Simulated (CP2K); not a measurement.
Consider thioacetone at its PBE geometry (Å).

```xyz
10

C    -1.2512   -0.1617    0.2515
C    -0.0536    0.3611   -0.4917
C     1.2838   -0.0613    0.0511
S    -0.1952    1.3258   -1.8041
H    -1.2146    0.1577    1.3064
H    -1.2416   -1.2641    0.2661
H    -2.1848    0.1871   -0.1998
H     2.1047    0.3560   -0.5397
H     1.3895    0.2606    1.1004
H     1.3630   -1.1611    0.0598
```

Method: CP2K XAS_TDP, all-electron GAPW, PBEh(45%), aug-cc-pVDZ, TDA, ZORA, spin–orbit coupling.

Question: Predict the bright core excitations at the S L₂,₃ edge.

Leading lines: S4 160.57 eV. The leading line of an atom is its first one with 35 % of the strongest within 2.5 eV of its lowest line over the strength cut. 

The first six lines of each atom computed with a strength over 0.0003:

```
            atom  energy (eV)  states  strength, one atom
S4 (bonded to C)       160.57       1              0.0004
                       161.65       1              0.0004
                       161.98       1              0.0004
                       164.87       1              0.0015
                       164.94       4              0.0034
                       164.97       1              0.0004
```

Lines are vertical, at one geometry, with no vibrational structure. Without a correction of the core level, line positions, and the gaps between valence and Rydberg lines, follow the share of exact exchange. Rydberg lines, and the discretised continuum above threshold, depend on the basis and the box.

The run (CP2K, core-level spectrum, PBEh(45%), all-electron, C3H6S, 10 atoms, basis aug-cc-pVDZ) took 89 s on 2 threads of Intel Xeon Platinum 8259CL at 2.50GHz (Skylake/Cascade Lake), shared host.

[Banner, clock and machine lines of the logs are left out without a mark of their own.]

[Logs are printed without paths, hosts, clocks, repeated set-up lines and the standing remarks that a program may print on its own settings, such as how far it seeks lower states.]

[Hosts, paths, dates, database ids (printed as entryN), source tags and the programs' standing remarks are cut or masked in the printed files.]
